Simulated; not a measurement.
# B on Fe(100): change of the work function, part 4 of 5

How does B on the hollow site change the work function of Fe(100) as the layer fills?

Plane-wave DFT, PBEsol, built-in PAW (the session's first sound run).

So far, work function, upper face (eV): step 2 (the clean slab) 3.99; step 3 (21 atoms, coverage 0.25 ML, cell 2x2) 4.64; step 4 (22 atoms, coverage 0.5 ML, cell 2x2) 5.35.

**5. The covered slab, k-mesh 10×10×1, coverage 1 ML**

System of this step: Fe5B (B/Fe(100)). The cell holds 6 atoms: 5 Fe and 1 B. Its edges and angles: a = 2.870 Å, b = 2.870 Å, c = 24.207 Å, α = 90.0°, β = 90.0°, γ = 90.0°. Vacuum lies along c.

Another coverage, to see how the dipoles act on each other as their distance changes.

input.yaml reads:

```yaml
crystal:
  lattice:
    - [2.87, 0.0, 0.0]
    - [0.0, 2.87, 0.0]
    - [0.0, 0.0, 24.2068879758]
  atoms:
    - { symbol: Fe, position: [0.0, 0.0, 0.3717950035], spin: 2.97 }
    - { symbol: Fe, position: [0.5, 0.5, 0.4310756513], spin: 2.3 }
    - { symbol: Fe, position: [0.0, 0.0, 0.4869003495], spin: 2.38 }
    - { symbol: Fe, position: [0.5, 0.5, 0.5444765354], spin: 2.18 }
    - { symbol: Fe, position: [0.0, 0.0, 0.5976477483], spin: 2.86 }
    - { symbol: B, position: [0.5, 0.5, 0.6282049965] }
magnetization:
  spin_polarized: true
kpoints:
  mp_grid: { grid: [10, 10, 1] }
hamiltonian:
  xc: pbesol
scf:
  occupations: { method: fermi_dirac, width: 0.1 }
  convergence: { dr2_threshold: 1.0e-08 }
efield:
  axis: 3
  dipole_correction: true
  ramp_position: 0.97
  ramp_width: 0.06
relax:
  f_tol: 0.02
  max_steps: 60
  constraints: [{ sites: [0, 1] }]
output:
  bader: true
  write_potential: true
  write_density: true
  volumetric_format: npy
```

The run is started by

```console
> dft run input.yaml --threads 4 --pin off --max-ram 12288MiB --backend cpu --events-out ev --progress --plain --runs-dir out
```

Numbers of over 12 decimals in the logs are rounded to 6 here.

Output:

```text
[...]
Crystal: 6 atoms, lattice volume = 199.390 Å³
Basis set: ecut = 420 eV, 3877 PW (Γ), exchange–correlation on 40×40×324 points (8 copies of the dense FFT grid, shifted against one another)
Bands: 58, of which v1, the nominal top of the filled ones, is band 42 counted from 1 (41 counted from 0)
[...]
--- Bader charges: 6 sites ---
  site symbol  charge [e]  shift [e]    m [muB]
     0     Fe      0.0570     0.0001     3.1330
     1     Fe     -0.0514     0.0001     2.3693
     2     Fe     -0.0054     0.0000     2.3040
     3     Fe      0.0808     0.0024     2.1686
     4     Fe      0.3216     0.0072     1.9420
     5      B     -0.4026     0.0096    -0.1644
  estimated error of the sums over rays = 6.3e-4 e
[key lines of the parts left out:]
SCF converged after 11 iterations
Magnetization: 11.7524 μB (47.3762 up, 35.6238 down)
Free energy (F): -22394.489717 eV
Fermi energy:    2.606037 eV
Dipole field:    D = -0.047738 V/Å  (p = -0.052602 e·Å, saw-weighted, corrected)
Work function:   Φ+ = 5.1684 eV   Φ− = 4.0128 eV
```

Elapsed: 80 s, on 4 threads of Arm Neoverse V2, shared host; peak memory 0.78 GiB; 5.2 min of CPU time.

Step by step:

```
step  energy less that of the first step (eV)  largest force component (eV/Å)
   1                                   0.0000                          2.7972
   2                                  -0.2548                          1.5958
   3                                  -0.4077                          0.2256
   4                                  -0.4113                          0.0152
```

Forces are held to the 8 operations that the run works with; a distortion that breaks them can't arise in this run.

The atoms that moved most (Å):

```
atom     dx     dy      dz  length
 Fe5  0.000  0.000   0.262   0.262
  B6  0.000  0.000  -0.072   0.072
 Fe4  0.000  0.000  -0.051   0.051
 Fe3  0.000  0.000   0.028   0.028
```

The relaxed structure:

```xyz
6
Lattice="2.8700 0.0000 0.0000 0.0000 2.8700 0.0000 0.0000 0.0000 24.2069" Properties=species:S:1:pos:R:3
Fe    0.0000    0.0000    9.0000
Fe    1.4350    1.4350   10.4350
Fe    0.0000    0.0000   11.8148
Fe    1.4350    1.4350   13.1291
Fe    0.0000    0.0000   14.7294
B     1.4350    1.4350   15.1348
```

The relaxation took 4 steps and lowered the energy by 0.41 eV; the largest force on the free atoms ends at 0.015 eV/Å.

The covered face has 5.17 eV, +1.18 eV against the clean one; the bare back face has moved by +0.09 eV, a measure of how thin the slab is.

**6. Work function against coverage**

This step: plane-wave DFT, PBEsol, built-in PAW; work function against coverage.

The runs are now put side by side.

Numbers from this step:

| Item | Value |
| --- | --- |
| work function of the clean face | 3.988 eV |
| largest change of the work function | 1.361 eV |

Work function of the covered face against coverage:

```
coverage (adsorbates/nm²)  work function of the covered face (eV)
                     0.00                                    3.99
                     3.04                                    4.64
                     6.07                                    5.35
                    12.14                                    5.17
```

The dipole per adsorbate comes from the change of the cell's dipole. Coverage, by row:

```
coverage (1/nm²)  coverage (ML)  work function (eV)  change (eV)  dipole per adsorbate, positive end outwards (debye)  mean height of the added atoms over the highest substrate atom (Å)
           3.035           0.25               4.643       0.6547                                               -0.569                                                              0.5424
            6.07            0.5               5.349        1.361                                               -0.576                                                              0.4872
           12.14              1               5.168         1.18                                               -0.238                                                              0.4054
```

**7. The 0.25 ML cell at another level of theory, cutoff 420 eV, functional RPBE**

This step: plane-wave DFT, RPBE, built-in PAW.

System of this step: Fe20B (B/Fe(100)). The cell holds 21 atoms: 20 Fe and 1 B. Cell: a = 5.740 Å, b = 5.740 Å, c = 24.207 Å, α = 90.0°, β = 90.0°, γ = 90.0°. Vacuum lies along c.

The geometry is kept and the functional is RPBE.

input.yaml reads:

```yaml
crystal:
  lattice:
    - [5.74, 0.0, 0.0]
    - [0.0, 5.74, 0.0]
    - [0.0, 0.0, 24.2068879758]
  atoms:
    - { symbol: Fe, position: [0.0, 0.0, 0.3717950035], spin: 2.5 }
    - { symbol: Fe, position: [0.25, 0.25, 0.4310756513], spin: 2.5 }
    - { symbol: Fe, position: [-0.0025548159, -0.0025548159, 0.4871113996], spin: 2.5 }
    - { symbol: Fe, position: [0.25, 0.25, 0.5392184548], spin: 2.5 }
    - { symbol: Fe, position: [0.0081627516, 0.0081627516, 0.5997835008], spin: 2.5 }
    - { symbol: Fe, position: [0.0, 0.5, 0.3717950035], spin: 2.5 }
    - { symbol: Fe, position: [0.25, 0.75, 0.4310756513], spin: 2.5 }
    - { symbol: Fe, position: [-0.0025548159, 0.5025548159, 0.4871113996], spin: 2.5 }
    - { symbol: Fe, position: [0.25, 0.75, 0.5449657412], spin: 2.5 }
    - { symbol: Fe, position: [0.0081627516, 0.4918372484, 0.5997835008], spin: 2.5 }
    - { symbol: Fe, position: [0.5, 0.0, 0.3717950035], spin: 2.5 }
    - { symbol: Fe, position: [0.75, 0.25, 0.4310756513], spin: 2.5 }
    - { symbol: Fe, position: [0.5025548159, -0.0025548159, 0.4871113996], spin: 2.5 }
    - { symbol: Fe, position: [0.75, 0.25, 0.5449657412], spin: 2.5 }
    - { symbol: Fe, position: [0.4918372484, 0.0081627516, 0.5997835008], spin: 2.5 }
    - { symbol: Fe, position: [0.5, 0.5, 0.3717950035], spin: 2.5 }
    - { symbol: Fe, position: [0.75, 0.75, 0.4310756513], spin: 2.5 }
    - { symbol: Fe, position: [0.5025548159, 0.5025548159, 0.4871113996], spin: 2.5 }
    - { symbol: Fe, position: [0.75, 0.75, 0.5458758271], spin: 2.5 }
    - { symbol: Fe, position: [0.4918372484, 0.4918372484, 0.5997835008], spin: 2.5 }
    - { symbol: B, position: [0.25, 0.25, 0.6221895785] }
magnetization:
  spin_polarized: true
kpoints:
  mp_grid: { grid: [5, 5, 1] }
hamiltonian:
  xc: rpbe
scf:
  occupations: { method: fermi_dirac, width: 0.1 }
  convergence: { dr2_threshold: 1.0e-08 }
efield:
  axis: 3
  dipole_correction: true
  ramp_position: 0.97
  ramp_width: 0.06
output:
  write_potential: true
  write_density: true
  volumetric_format: npy
```

Output:

```text
[...]
Crystal: 21 atoms, lattice volume = 797.559 Å³
Basis set: ecut = 420 eV, 15677 PW (Γ)
Bands: 224, of which v1, the nominal top of the filled ones, is band 162 counted from 1 (161 counted from 0)
Symmetry: 8 space group operations
k-points: 6 of 25
[...]
Starting moments: Σ|m| = 50 μB on 20 of 21 sites
[...]
SCF iter   1: F=—  HF=-89854.161161 eV  |F-HF|=—  |Δ(HF+E_count)|=         —  Δρ=5.59e-2 (↑3.28e-2 ↓5.59e-2)  dr2=6.30e1  dr2_m=1.05e1  M=50.394 μB ∫|m|=51.336 μB  β_m=1.00  ethr=3.10e-3  p=-0.000 e·Å  D=-4.02e-7 V/Å  ΔV_dip=0.00 eV  dr2_dipole=4.57e0  V_vac-E_F(+/−)=7.38/7.38 eV  ⟨swp⟩=10.0  Hψ=14526  notcnv=0  defer=142
[...]
SCF iter  15: F=-89853.928813 eV  HF=-89853.928813 eV  |F-HF|=5.02e-9  |Δ(HF+E_count)|=   1.45e-8  Δρ=7.38e-7 (↑6.73e-7 ↓7.38e-7)  dr2=8.34e-9  dr2_m=1.46e-9  M=50.208 μB ∫|m|=53.358 μB  ethr=3.10e-12  p=-0.130 e·Å  D=-2.96e-2 V/Å  ΔV_dip=0.72 eV  dr2_dipole=8.83e-13  V_vac-E_F(+/−)=4.38/3.67 eV  ⟨swp⟩=15.9  Hψ=14253  notcnv=0
SCF 1 converged in 15 iterations: F = -89853.928813 eV  dr2 = 8.34e-9
[...]
SCF converged after 15 iterations
Magnetization: 50.2082 μB (186.6041 up, 136.3959 down)
Absolute magnetization: 53.3610 μB (∫|ρ↑−ρ↓|, with the PAW one-centre terms)
[...]
Per-site moments (μB) at R_I (Å): [(2.990197, 1.025266), (2.385238, 1.014030), (2.367272, 0.992923), (1.917403, 0.828495), (2.513629, 0.840131), (2.990197, 1.025266), (2.352971, 1.006943), (2.367272, 0.992923), (2.301575, 1.000573), (2.513629, 0.840131), (2.990197, 1.025266), (2.352971, 1.006943), (2.367272, 0.992923), (2.301575, 1.000573), (2.513629, 0.840131), (2.990197, 1.025266), (2.321113, 0.999805), (2.367272, 0.992923), (2.329646, 1.015305), (2.513629, 0.840131), (-0.240146, 0.828495)]
Free energy (F): -89853.928813 eV
[...]
Internal energy: -89853.200796 eV  (E = F + TS)
E sigma→0 (E₀):  -89853.564805 eV
Entropy (-TS):   -0.728017 eV (-34.667 meV/atom)
Fermi energy:    2.710274 eV
Dipole field:    D = -0.029594 V/Å  (p = -0.130438 e·Å, saw-weighted, corrected)
Work function:   Φ+ = 4.3834 eV   Φ− = 3.6670 eV
[...]
--- Band table (eV; the first three rows and the last of 12) ---
  k-point 0 ↑: bands = [... 158 lower, 1.4553, 1.4740, 1.4740, 1.4922, 1.5101, 1.5599, 1.5599, 1.5738, ... 58 higher]
  k-point 1 ↑: bands = [... 158 lower, 1.4232, 1.4390, 1.4580, 1.4680, 1.5009, 1.5297, 1.5315, 1.5779, ... 58 higher]
  k-point 2 ↑: bands = [... 158 lower, 1.3699, 1.3978, 1.4120, 1.4339, 1.4368, 1.4857, 1.4933, 1.5637, ... 58 higher]
  k-point 5 ↓: bands = [... 158 lower, 4.0693, 4.0986, 4.1043, 4.1257, 4.1762, 4.2426, 4.2658, 4.2804, ... 58 higher]
```

Wall time 2.8 min (4 threads); peak memory 4.5 GiB; 11 min of CPU time.

The column dr2 measures how far the density is from self-consistency, as an energy; F and HF (Harris–Foulkes) agree once it is small.

This step gave:

```yaml
energy_at_zero_smearing: -89853.5648 eV
total_moment: 50.21 μB
work_function_upper_face: 4.383 eV
work_function_lower_face: 3.667 eV
dipole_along_the_normal: -0.1304 e·Å
step_between_the_vacuum_levels: 0.7164 eV
```

Site moment by atom:

```
atom  site moment (μB)
 Fe1              2.99
 Fe2              2.39
 Fe3              2.37
 Fe4              1.92
 Fe5              2.51
 Fe6              2.99
 Fe7              2.35
 Fe8              2.37
 Fe9              2.30
Fe10              2.51
Fe11              2.99
Fe12              2.35
Fe13              2.37
Fe14              2.30
Fe15              2.51
Fe16              2.99
Fe17              2.32
Fe18              2.37
Fe19              2.33
Fe20              2.51
 B21             -0.24
```

The work function comes to 4.38 eV, -0.26 eV from the first level.

**8. The 0.25 ML cell at another level of theory, cutoff 500 eV, functional r2SCAN**

This step: plane-wave DFT, r2SCAN, built-in PAW.

The geometry is kept and the functional is r2SCAN; other changes against the main runs: cutoff 420 → 500.

Edit input.yaml of step 7 so:

```diff
@@ -32,3 +32,3 @@
 hamiltonian:
-  xc: rpbe
+  xc: r2scan
 scf:
```

Output:

```text
[...]
Crystal: 21 atoms, lattice volume = 797.559 Å³
Basis set: ecut = 500 eV, 20293 PW (Γ), exchange–correlation on 180×180×720 points (64 copies of the dense FFT grid, shifted against one another)
Bands: 224, of which v1, the nominal top of the filled ones, is band 162 counted from 1 (161 counted from 0)
Symmetry: 8 space group operations
k-points: 6 of 25
[...]
Starting moments: Σ|m| = 50 μB on 20 of 21 sites
[...]
SCF iter   1: F=—  HF=-89856.743813 eV  |F-HF|=—  |Δ(HF+E_count)|=         —  Δρ=5.56e-2 (↑2.07e-2 ↓5.56e-2)  dr2=5.49e1  dr2_τ=2.78e-1  dr2_m=8.47e0  M=52.697 μB ∫|m|=53.981 μB  β_m=1.00  ethr=3.10e-3  p=-0.000 e·Å  D=-1.23e-9 V/Å  ΔV_dip=0.00 eV  dr2_dipole=3.08e0  V_vac-E_F(+/−)=7.70/7.70 eV  ⟨swp⟩=9.9  Hψ=14725  notcnv=0  defer=150
[...]
SCF iter  22: F=-89864.732707 eV  HF=-89864.732707 eV  |F-HF|=2.18e-10  |Δ(HF+E_count)|=   6.81e-9  Δρ=1.30e-7 (↑6.15e-8 ↓1.30e-7)  dr2=4.33e-10  dr2_τ=1.78e-12  dr2_m=2.35e-11  M=55.271 μB ∫|m|=61.372 μB  ethr=1.00e-12  p=-0.138 e·Å  D=-3.12e-2 V/Å  ΔV_dip=0.76 eV  dr2_dipole=7.48e-11  V_vac-E_F(+/−)=4.51/3.76 eV  ⟨swp⟩=5.2  Hψ=9012  notcnv=0
SCF 1 converged in 22 iterations: F = -89864.732707 eV  dr2 = 4.33e-10
[...]
this state was not tested for a lower state beside it, because the mixer in use, unlike msr1, does not test its closes by its own steps (another_mixer; see scf.mixing.algorithm and scf.lower_state_search)
SCF converged after 22 iterations
an eigenvalue changed by more than its tolerance at an iteration that met the thresholds in force, so the SCF went on 1 time: the last check found none over its tolerance
Magnetization: 55.2711 μB (189.1356 up, 133.8644 down)
Absolute magnetization: 61.3843 μB (∫|ρ↑−ρ↓|, with the PAW one-centre terms)
[...]
Per-site moments (μB) at R_I (Å): [(3.226852, 1.025266), (2.752954, 1.014030), (2.733406, 0.992923), (2.363568, 0.828495), (2.825710, 0.840131), (3.226852, 1.025266), (2.733473, 1.006943), (2.733406, 0.992923), (2.694937, 1.000573), (2.825710, 0.840131), (3.226852, 1.025266), (2.733473, 1.006943), (2.733406, 0.992923), (2.694937, 1.000573), (2.825710, 0.840131), (3.226852, 1.025266), (2.702684, 0.999805), (2.733406, 0.992923), (2.703457, 1.015305), (2.825710, 0.840131), (-0.318151, 0.828495)]
Free energy (F): -89864.732707 eV
[...]
Internal energy: -89864.281771 eV  (E = F + TS)
E sigma→0 (E₀):  -89864.507239 eV
Entropy (-TS):   -0.450936 eV (-21.473 meV/atom)
Fermi energy:    2.619254 eV
Dipole field:    D = -0.031216 V/Å  (p = -0.137589 e·Å, saw-weighted, corrected)
Work function:   Φ+ = 4.5146 eV   Φ− = 3.7590 eV
[...]
--- Band table (eV; the first three rows and the last of 12) ---
  k-point 0 ↑: bands = [... 158 lower, 0.6260, 0.6282, 0.6282, 0.6658, 0.6739, 0.7258, 0.7898, 0.7933, ... 58 higher]
  k-point 1 ↑: bands = [... 158 lower, 0.5654, 0.5964, 0.6057, 0.6293, 0.6437, 0.6665, 0.6796, 0.7326, ... 58 higher]
  k-point 2 ↑: bands = [... 158 lower, 0.4878, 0.5805, 0.5915, 0.5991, 0.6378, 0.6753, 0.6919, 0.7217, ... 58 higher]
  k-point 5 ↓: bands = [... 158 lower, 4.4659, 4.5575, 4.5923, 4.6633, 4.6815, 4.7049, 4.7449, 4.8034, ... 58 higher]
```

It took 7.8 min on 4 threads; peak memory 6.7 GiB.

This step gave:

```
energy at zero smearing        : -89864.5072 eV
total moment                   : 55.27 μB
work function, upper face      : 4.515 eV
work function, lower face      : 3.759 eV
dipole along the normal        : -0.1376 e·Å
step between the vacuum levels : 0.7556 eV
```

Site moment by atom:

```
atom  site moment (μB)
 Fe1              3.23
 Fe2              2.75
 Fe3              2.73
 Fe4              2.36
 Fe5              2.83
 Fe6              3.23
 Fe7              2.73
 Fe8              2.73
 Fe9              2.69
Fe10              2.83
Fe11              3.23
Fe12              2.73
Fe13              2.73
Fe14              2.69
Fe15              2.83
Fe16              3.23
Fe17              2.70
Fe18              2.73
Fe19              2.70
Fe20              2.83
 B21             -0.32
```

The work function comes to 4.51 eV, -0.13 eV from the first level.

**9. The 0.25 ML cell at another level of theory, cutoff 420 eV, functional LDA**

This step: plane-wave DFT, LDA, built-in PAW.

The geometry is kept and the functional is LDA.

Edit input.yaml of step 8 so:

```diff
@@ -32,3 +32,3 @@
 hamiltonian:
-  xc: r2scan
+  xc: lda
 scf:
```

Output:

```text
[...]
Crystal: 21 atoms, lattice volume = 797.559 Å³
Basis set: ecut = 420 eV, 15677 PW (Γ)
Bands: 224, of which v1, the nominal top of the filled ones, is band 162 counted from 1 (161 counted from 0)
Symmetry: 8 space group operations
k-points: 6 of 25
[...]
k-point 1 ↑: bands = [... 158 lower, 1.0489, 1.0580, 1.0782, 1.0929, 1.1157, 1.1398, 1.1689, 1.2034, ... 58 higher]
  k-point 2 ↑: bands = [... 158 lower, 0.9940, 1.0139, 1.0221, 1.0409, 1.0423, 1.0898, 1.1180, 1.1952, ... 58 higher]
  k-point 5 ↓: bands = [... 158 lower, 3.2776, 3.3162, 3.3215, 3.3882, 3.4284, 3.4446, 3.4578, 3.4731, ... 58 higher]
[key lines of the parts left out:]
SCF converged after 17 iterations
Magnetization: 48.1391 μB (185.5696 up, 137.4304 down)
Free energy (F): -88534.848973 eV
Fermi energy:    2.161666 eV
Dipole field:    D = -0.028687 V/Å  (p = -0.126442 e·Å, saw-weighted, corrected)
Work function:   Φ+ = 4.9160 eV   Φ− = 4.2216 eV
```

It took 3.7 min on 4 threads; peak memory 4.4 GiB; 13 min of CPU time.

The work function comes to 4.92 eV, +0.27 eV from the first level.

**10. Comparing the runs**

Times are for 4 threads of Arm Neoverse V2, shared host. The runs compared:

```
no.  functional  work function, upper face (eV)  dipole along the normal (e·Å)     time  memory (GiB)
  1        rpbe                           4.383                        -0.1304  2.8 min           4.5
  2      r2scan                           4.515                        -0.1376  7.8 min           6.7
  3         lda                           4.916                        -0.1264  3.7 min           4.4
```

(Part 4 of 5 ends here.)

[Logs are printed without paths, hosts, clocks, repeated set-up lines and the standing remarks that a program may print on its own settings, such as how far it seeks lower states.]

[Hosts, paths, dates, database ids (printed as entryN), source tags and the programs' standing remarks are cut or masked in the printed files.]

[Maps of the electrostatic potential energy from the program leave out the sawtooth potential of an applied field or a dipole correction, so their vacuum need not be flat; planar profiles and work functions include it.]
